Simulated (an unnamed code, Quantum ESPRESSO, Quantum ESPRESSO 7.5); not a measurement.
# From contact to tunnelling: vacuum gaps between two Pb(111) faces

Wanted: T at the Fermi level along a series, and its decay constant, for vacuum gaps between two Pb(111) faces.

Program: Quantum ESPRESSO 7.5. Level of theory: plane-wave DFT, PBE, GBRV ultrasoft pseudopotentials (cross-check by the unnamed code with PAW datasets). Results are calculated unless marked as measured.

**1. The starting structure**

The cell holds 12 atoms: 12 Pb. Cell: a = 3.557 Å, b = 3.557 Å, c = 36.945 Å, α = 90.0°, β = 90.0°, γ = 60.0°. It derives from Pb. Regions: left lead, 6 atoms (6 Pb); right lead, 6 atoms (6 Pb). The structure is stacked along c, and the current runs across the ab planes.

As a file:

```cif
data_structure
_symmetry_space_group_name_H-M 'P 1'
_symmetry_Int_Tables_number 1
_cell_length_a 3.5567
_cell_length_b 3.5567
_cell_length_c 36.9448
_cell_angle_alpha 90.000
_cell_angle_beta 90.000
_cell_angle_gamma 60.000
_cell_volume 404.75
loop_
_atom_site_label
_atom_site_type_symbol
_atom_site_fract_x
_atom_site_fract_y
_atom_site_fract_z
_atom_site_occupancy
Pb1 Pb 0.00000 0.00000 0.00000 1
Pb2 Pb 0.33333 0.33333 0.07861 1
Pb3 Pb 0.66667 0.66667 0.15721 1
Pb4 Pb 0.00000 0.00000 0.23582 1
Pb5 Pb 0.33333 0.33333 0.31442 1
Pb6 Pb 0.66667 0.66667 0.39303 1
Pb7 Pb 0.00000 0.00000 0.52837 1
Pb8 Pb 0.33333 0.33333 0.60697 1
Pb9 Pb 0.66667 0.66667 0.68558 1
Pb10 Pb 0.00000 0.00000 0.76418 1
Pb11 Pb 0.33333 0.33333 0.84279 1
Pb12 Pb 0.66667 0.66667 0.92139 1
```

**2. SCF with pw.x, 5 Å**

One periodic cell holds a stretch of lead, the junction and more lead; the atoms stay as built.

Contents of j0.scf.in:

```
&control
  prefix = 'j0.scf'
  outdir = './out'
  pseudo_dir = './pseudo'
  calculation = 'scf'
  tprnfor = .true.
/
&system
  ibrav = 0
  nat = 12
  ntyp = 1
  ecutwfc = 40
  ecutrho = 200
  occupations = 'smearing'
  smearing = 'mv'
  degauss = 0.01
/
&electrons
  conv_thr = 1e-07
  mixing_beta = 0.25
  electron_maxstep = 120
  mixing_mode = 'local-TF'
/
ATOMIC_SPECIES
  Pb  207.2000  pb_pbe_v1.uspp.F.UPF
CELL_PARAMETERS angstrom
  3.55674710936833 0.00000000000000 0.00000000000000
  1.77837355468417 3.08023335154985 0.00000000000000
  0.00000000000000 0.00000000000000 36.94479039426199
ATOMIC_POSITIONS crystal
  Pb  0.000000000000 0.000000000000 0.000000000000
  Pb  0.333333333000 0.333333333000 0.078605720131
  Pb  0.666666667000 0.666666667000 0.157211440262
  Pb  0.000000000000 0.000000000000 0.235817160393
  Pb  0.333333333000 0.333333333000 0.314422880523
  Pb  0.666666667000 0.666666667000 0.393028600654
  Pb  0.000000000000 0.000000000000 0.528365679215
  Pb  0.333333333000 0.333333333000 0.606971399346
  Pb  0.666666667000 0.666666667000 0.685577119477
  Pb  0.000000000000 0.000000000000 0.764182839607
  Pb  0.333333333000 0.333333333000 0.842788559738
  Pb  0.666666667000 0.666666667000 0.921394279869
K_POINTS automatic
  8 8 1 0 0 0
```

Started as:

```bash
OMP_NUM_THREADS=1 mpirun -n 4 pw.x -nk 4 -in j0.scf.in > j0.scf.out
```

The log of the run:

```text
Program PWSCF v.7.5 starts
[citation notice left out]

     Parallel version (MPI & OpenMP), running on       4 processor cores
     Number of MPI processes:                 4
     Threads/MPI process:                     1

     MPI processes distributed on     1 nodes
[...]
Current dimensions of program PWSCF are:
     Max number of different atomic species (ntypx) = 10
     Max number of k-points (npk) =  40000
     Max angular momentum in pseudopotentials (lmaxx) =  4
     Message from routine setup:
     using ibrav=0 with symmetry is DISCOURAGED, use correct ibrav instead

     K-points division:     npool     =       4
     Subspace diagonalization in iterative solution of the eigenvalue problem:
     a serial algorithm will be used

     G-vector sticks info
     --------------------
     sticks:   dense  smooth     PW     G-vecs:    dense   smooth      PW
     Sum         625     499    151               130275    93515   16111

     Using Slab Decomposition

     bravais-lattice index     =            0
     lattice parameter (alat)  =       6.7213  a.u.
     unit-cell volume          =    2731.4070 (a.u.)^3
     number of atoms/cell      =           12
     number of atomic types    =            1
     number of electrons       =       168.00
     number of Kohn-Sham states=          101
     kinetic-energy cutoff     =      40.0000  Ry
     charge density cutoff     =     200.0000  Ry
     scf convergence threshold =      1.0E-07
     mixing beta               =       0.2500
     number of iterations used =            8  local-TF  mixing
     Exchange-correlation= SLA  PW   PBE  PBE
                           (   1   4   3   4   0   0   0)

     celldm(1)=   6.721278  celldm(2)=   0.000000  celldm(3)=   0.000000
     celldm(4)=   0.000000  celldm(5)=   0.000000  celldm(6)=   0.000000

     crystal axes: (cart. coord. in units of alat)
               a(1) = (   1.000000   0.000000   0.000000 )
               a(2) = (   0.500000   0.866025   0.000000 )
               a(3) = (   0.000000   0.000000  10.387241 )

     reciprocal axes: (cart. coord. in units 2 pi/alat)
               b(1) = (  1.000000 -0.577350  0.000000 )
               b(2) = (  0.000000  1.154701  0.000000 )
               b(3) = (  0.000000  0.000000  0.096272 )

     PseudoPot. # 1 for Pb read from file:
     ./pseudo/pb_pbe_v1.uspp.F.UPF
     Pseudo is Ultrasoft + core correction, Zval = 14.0
     Generated by new atomic code, or converted to UPF format
     Using radial grid of  899 points,  6 beta functions with:
                l(1) =   0
                l(2) =   0
                l(3) =   1
                l(4) =   1
                l(5) =   2
                l(6) =   2
     Q(r) pseudized with  6 coefficients,  rinner =    1.000   1.000   1.000
                                                       1.000   1.000

     atomic species   valence    mass     pseudopotential
     Pb               14.00   207.20000     Pb( 1.00)

      6 Sym. Ops. (no inversion) found

   Cartesian axes

     site n.     atom                  positions (alat units)
         1        Pb     tau(   1) = (   0.0000000   0.0000000   0.0000000  )
         2        Pb     tau(   2) = (   0.5000000   0.2886751   0.8164966  )
         3        Pb     tau(   3) = (   1.0000000   0.5773503   1.6329932  )
         4        Pb     tau(   4) = (   0.0000000   0.0000000   2.4494897  )
         5        Pb     tau(   5) = (   0.5000000   0.2886751   3.2659863  )
         6        Pb     tau(   6) = (   1.0000000   0.5773503   4.0824829  )
         7        Pb     tau(   7) = (   0.0000000   0.0000000   5.4882618  )
         8        Pb     tau(   8) = (   0.5000000   0.2886751   6.3047584  )
         9        Pb     tau(   9) = (   1.0000000   0.5773503   7.1212550  )
        10        Pb     tau(  10) = (   0.0000000   0.0000000   7.9377515  )
        11        Pb     tau(  11) = (   0.5000000   0.2886751   8.7542481  )
        12        Pb     tau(  12) = (   1.0000000   0.5773503   9.5707447  )

     number of k points=    10  Marzari-Vanderbilt smearing, width (Ry)=  0.0100
                       cart. coord. in units 2pi/alat
        k(    1) = (   0.0000000   0.0000000   0.0000000), wk =   0.0312500
        k(    2) = (   0.0000000   0.1443376   0.0000000), wk =   0.1875000
        k(    3) = (   0.0000000   0.2886751   0.0000000), wk =   0.1875000
        k(    4) = (   0.0000000   0.4330127   0.0000000), wk =   0.1875000
        k(    5) = (   0.0000000  -0.5773503   0.0000000), wk =   0.0937500
        k(    6) = (   0.1250000   0.2165064   0.0000000), wk =   0.1875000
        k(    7) = (   0.1250000   0.3608439   0.0000000), wk =   0.3750000
        k(    8) = (   0.1250000  -0.6495191   0.0000000), wk =   0.3750000
        k(    9) = (   0.2500000  -0.7216878   0.0000000), wk =   0.1875000
        k(   10) = (   0.2500000  -0.5773503   0.0000000), wk =   0.1875000

     Dense  grid:   130275 G-vectors     FFT dimensions: (  32,  32, 320)

     Smooth grid:    93515 G-vectors     FFT dimensions: (  27,  27, 288)

     Estimated max dynamical RAM per process >     298.29 MB

     Estimated total dynamical RAM >       1.07 GB

     Check: negative core charge=   -0.000009

     Initial potential from superposition of free atoms

     starting charge     167.9718, renormalised to     168.0000

     negative rho (up, down):  1.908E-01 0.000E+00
     Starting wfcs are  108 randomized atomic wfcs

     total cpu time spent up to now is        3.8 secs

     per-process dynamical memory:   171.4 Mb

     Self-consistent Calculation

     iteration #  1     ecut=    40.00 Ry     beta= 0.25
     Davidson diagonalization with overlap
     ethr =  1.00E-02,  avg # of iterations =  2.2

     Threshold (ethr) on eigenvalues was too large:
     Diagonalizing with lowered threshold

     Davidson diagonalization with overlap
     ethr =  7.57E-05,  avg # of iterations =  4.5

     negative rho (up, down):  1.905E-01 0.000E+00

     total cpu time spent up to now is       23.1 secs

     total energy              =   -1969.87181712 Ry
     estimated scf accuracy    <       0.13669001 Ry

     iteration #  2     ecut=    40.00 Ry     beta= 0.25
[...]
negative rho (up, down):  1.902E-01 0.000E+00

[...]
total energy              =   -1969.85731562 Ry
     estimated scf accuracy    <       0.09551286 Ry

     iteration #  3     ecut=    40.00 Ry     beta= 0.25
[...]
negative rho (up, down):  1.916E-01 0.000E+00

[...]
-7.2970  -7.2970  -7.2963  -7.2864  -7.2848  -7.2848  -7.2846  -7.2846
    -7.2755  -7.2755  -7.2736  -7.2730  -7.2669  -7.2669  -7.2643  -7.2643
    -7.2609  -7.2609  -7.2605  -7.2605  -7.2427  -7.2427  -7.2419  -7.2419
    -7.2354  -7.2354  -7.2353  -7.2353  -7.1799  -7.1799  -7.1788  -7.1788
    -7.1589  -7.1589  -7.1581  -7.1581  -7.1560  -7.1560  -7.1419  -7.1419
    -7.1329  -7.1329  -7.1153  -7.1153  -7.0807  -7.0807  -7.0693  -7.0693
    -7.0630  -7.0630  -7.0492  -7.0492  -1.6463  -1.5653  -1.4124  -1.2002
    -0.9604  -0.6375  -0.2947   0.1114   0.5163   0.9533   1.2970   1.5790
     5.9207   6.3766   6.8742   7.8335   8.4222   9.7444  10.3293  11.9404
    12.4620  14.2818  14.7159  15.0983  15.0983  15.1575  15.1575  15.2721
    15.2721  15.4246  15.4246  15.5846  15.5847  15.7904  15.7905  15.9929
    15.9929  16.2061  16.2063  16.3711  16.4029

          k = 0.0000 0.1443 0.0000 ( 11655 PWs)   bands (ev):

    -7.3290  -7.3288  -7.3093  -7.3088  -7.3038  -7.3027  -7.3018  -7.2927
    -7.2921  -7.2856  -7.2814  -7.2787  -7.2764  -7.2752  -7.2733  -7.2662
    -7.2655  -7.2595  -7.2574  -7.2573  -7.2566  -7.2545  -7.2540  -7.2473
    -7.2456  -7.2394  -7.2350  -7.2347  -7.2333  -7.2322  -7.2301  -7.2256
    -7.2195  -7.2145  -7.2076  -7.2073  -7.1964  -7.1908  -7.1864  -7.1796
    -7.1735  -7.1669  -7.1622  -7.1601  -7.1569  -7.1522  -7.1453  -7.1403
    -7.1369  -7.1314  -7.1220  -7.1141  -7.0939  -7.0868  -7.0828  -7.0798
    -7.0711  -7.0679  -7.0613  -7.0471  -1.3925  -1.3117  -1.1593  -0.9482
    -0.7102  -0.3902  -0.0517   0.3479   0.7447   1.1700   1.5020   1.7726
     6.2130   6.6524   7.1329   8.0620   8.6274   9.8982  10.4523  11.9113
    12.3962  12.7940  12.8796  13.0406  13.2186  13.4290  13.5779  13.8476
    14.0916  14.2125  14.2907  14.3326  14.4433  14.4631  14.6388  14.7589
    14.8741  14.9616  15.1386  15.1480  15.3697

          k = 0.0000 0.2887 0.0000 ( 11632 PWs)   bands (ev):

    -7.3707  -7.3693  -7.3459  -7.3370  -7.3324  -7.3138  -7.3078  -7.3017
    -7.2920  -7.2896  -7.2809  -7.2771  -7.2697  -7.2666  -7.2632  -7.2590
    -7.2575  -7.2555  -7.2525  -7.2463  -7.2443  -7.2383  -7.2351  -7.2308
    -7.2284  -7.2143  -7.2092  -7.1977  -7.1974  -7.1962  -7.1900  -7.1876
    -7.1794  -7.1698  -7.1697  -7.1659  -7.1624  -7.1577  -7.1512  -7.1473
    -7.1424  -7.1359  -7.1323  -7.1316  -7.1285  -7.1272  -7.1243  -7.1193
    -7.1187  -7.1175  -7.1122  -7.1104  -7.1096  -7.1064  -7.1047  -7.0934
    -7.0775  -7.0641  -7.0569  -7.0421  -0.6378  -0.5586  -0.4092  -0.2033
     0.0268   0.3347   0.6567   1.0316   1.3996   1.7837   2.0758   2.3084
     7.0380   7.4009   7.8149   8.5117   8.8543   9.2610   9.6639   9.8759
     9.9872  10.1174  10.3503  10.4999  10.8496  11.2383  11.3509  11.6429
    11.7460  12.0162  12.4577  12.9709  13.0627  13.1988  13.2313  13.4625
    13.5268  13.7199  14.0582  14.2066  14.4039

          k = 0.0000 0.4330 0.0000 ( 11672 PWs)   bands (ev):

    -7.4110  -7.4078  -7.3816  -7.3659  -7.3588  -7.3370  -7.3290  -7.3254
    -7.3236  -7.3177  -7.3010  -7.2978  -7.2964  -7.2878  -7.2844  -7.2808
    -7.2764  -7.2720  -7.2679  -7.2658  -7.2639  -7.2582  -7.2478  -7.2422
    -7.2395  -7.2281  -7.2180  -7.2094  -7.2041  -7.1746  -7.1540  -7.1515
    -7.1463  -7.1399  -7.1329  -7.1249  -7.1102  -7.1089  -7.1029  -7.0956
    -7.0945  -7.0924  -7.0881  -7.0872  -7.0831  -7.0777  -7.0731  -7.0711
    -7.0704  -7.0668  -7.0666  -7.0627  -7.0579  -7.0560  -7.0516  -7.0484
    -7.0436  -7.0427  -7.0387  -7.0289   0.5515   0.6233   0.7600   0.9443
     1.1467   1.4085   1.6818   1.9717   2.2678   2.5291   2.7376   2.8798
     6.8574   6.9789   7.1904   7.3493   7.4712   7.5887   7.7284   7.9766
     8.3580   8.6535   8.7672   9.0982   9.2262   9.4410   9.8117  10.5443
    11.1030  11.9376  12.1012  12.1813  12.1977  12.3301  12.3726  12.6149
    12.7717  12.8809  13.2349  13.5896  13.7336

          k = 0.0000-0.5774 0.0000 ( 11706 PWs)   bands (ev):

    -7.4272  -7.4233  -7.3955  -7.3764  -7.3688  -7.3514  -7.3495  -7.3382
    -7.3331  -7.3251  -7.3210  -7.3075  -7.3015  -7.2962  -7.2940  -7.2902
    -7.2877  -7.2801  -7.2793  -7.2760  -7.2748  -7.2649  -7.2593  -7.2488
    -7.2458  -7.2453  -7.2420  -7.2231  -7.2085  -7.1768  -7.1541  -7.1304
    -7.1303  -7.1295  -7.1169  -7.1037  -7.0939  -7.0917  -7.0818  -7.0780
    -7.0762  -7.0727  -7.0703  -7.0666  -7.0632  -7.0590  -7.0503  -7.0494
    -7.0487  -7.0439  -7.0421  -7.0357  -7.0318  -7.0315  -7.0300  -7.0201
    -7.0148  -7.0148  -7.0112  -7.0078   1.6788   1.6917   1.7391   1.8104
     1.8914   2.0149   2.1585   2.3271   2.5099   2.6971   2.8298   2.9373
     5.8417   5.9845   6.2184   6.5400   6.7569   6.8506   6.9873   7.2131
     7.3097   7.5052   7.6215   7.6856  10.2607  10.3355  10.6149  10.7784
    11.0252  11.1745  11.6207  11.7935  11.8861  11.8912  12.0679  12.3125
    12.4058  12.5808  12.9377  13.2942  13.4604

          k = 0.1250 0.2165 0.0000 ( 11671 PWs)   bands (ev):

    -7.3297  -7.3286  -7.3248  -7.3234  -7.3043  -7.3026  -7.3009  -7.2999
    -7.2913  -7.2887  -7.2772  -7.2767  -7.2675  -7.2672  -7.2643  -7.2622
    -7.2552  -7.2534  -7.2510  -7.2491  -7.2419  -7.2406  -7.2366  -7.2342
    -7.2282  -7.2278  -7.2169  -7.2078  -7.2072  -7.2055  -7.2019  -7.1989
    -7.1923  -7.1892  -7.1886  -7.1862  -7.1846  -7.1835  -7.1784  -7.1742
    -7.1629  -7.1561  -7.1519  -7.1490  -7.1397  -7.1392  -7.1387  -7.1273
    -7.1231  -7.1229  -7.1135  -7.1114  -7.1059  -7.0981  -7.0932  -7.0832
    -7.0715  -7.0679  -7.0641  -7.0531  -0.8877  -0.8078  -0.6571  -0.4490
    -0.2158   0.0969   0.4251   0.8095   1.1880   1.5875   1.8939   2.1402
     6.7771   7.1750   7.6114   8.4402   8.9237   9.9242  10.2976  11.0140
    11.1009  11.1313  11.2312  11.2574  11.3841  11.6463  11.7676  11.9734
    12.0281  12.2453  12.4408  12.9948  13.0216  13.1641  13.3228  13.4855
    13.7069  14.0300  14.0851  14.3279  14.3583

[...]
the Fermi energy is     9.8289 ev

!    total energy              =   -1969.86348343 Ry
     estimated scf accuracy    <       0.00000002 Ry
     smearing contrib. (-TS)   =      -0.00099940 Ry
     internal energy E=F+TS    =   -1969.86248403 Ry

     The total energy is F=E-TS. E is the sum of the following terms:
     one-electron contribution =    -769.26598927 Ry
     hartree contribution      =     504.46036213 Ry
     xc contribution           =    -760.38547198 Ry
     ewald contribution        =    -944.67138492 Ry

     convergence has been achieved in   9 iterations

     negative rho (up, down):  1.947E-01 0.000E+00

     Forces acting on atoms (cartesian axes, Ry/au):

     atom    1 type  1   force =     0.00000000    0.00000000   -0.00003248
     atom    2 type  1   force =     0.00000000    0.00000000   -0.00084618
     atom    3 type  1   force =     0.00000000    0.00000000   -0.00006563
     atom    4 type  1   force =     0.00000000    0.00000000    0.00109274
     atom    5 type  1   force =     0.00000000    0.00000000    0.00834513
     atom    6 type  1   force =     0.00000000    0.00000000   -0.00650451
     atom    7 type  1   force =     0.00000000    0.00000000    0.00650928
     atom    8 type  1   force =     0.00000000    0.00000000   -0.00835509
     atom    9 type  1   force =     0.00000000    0.00000000   -0.00108163
     atom   10 type  1   force =     0.00000000    0.00000000    0.00006206
     atom   11 type  1   force =     0.00000000    0.00000000    0.00084543
     atom   12 type  1   force =     0.00000000    0.00000000    0.00003088

     Total force =     0.015097     Total SCF correction =     0.000478

[...]
=------------------------------------------------------------------------------=
   JOB DONE.
=------------------------------------------------------------------------------=
```

Wall time 2.2 min (4 MPI ranks of Arm Neoverse V1, shared host); peak memory 1.3 GiB; 8.6 min of CPU time.

Read from the output:

* free energy: -26801.3580 eV
* Fermi energy: 9.829 eV

The run needed 9 iterations to bring the estimated error under 1e-07 Ry; the largest force on any atom, held or free, is 0.21 eV/Å.

(Continued in part 2 of 5.)

[Logs are printed without paths, hosts, clocks, repeated set-up lines and the standing remarks that a program may print on its own settings, such as how far it seeks lower states.]

[Hosts, paths, dates, database ids (printed as entryN), source tags and the programs' standing remarks are cut or masked in the printed files.]

[Maps of the electrostatic potential energy from the unnamed code leave out the sawtooth potential of an applied field or a dipole correction, so their vacuum need not be flat; planar profiles and work functions include it.]
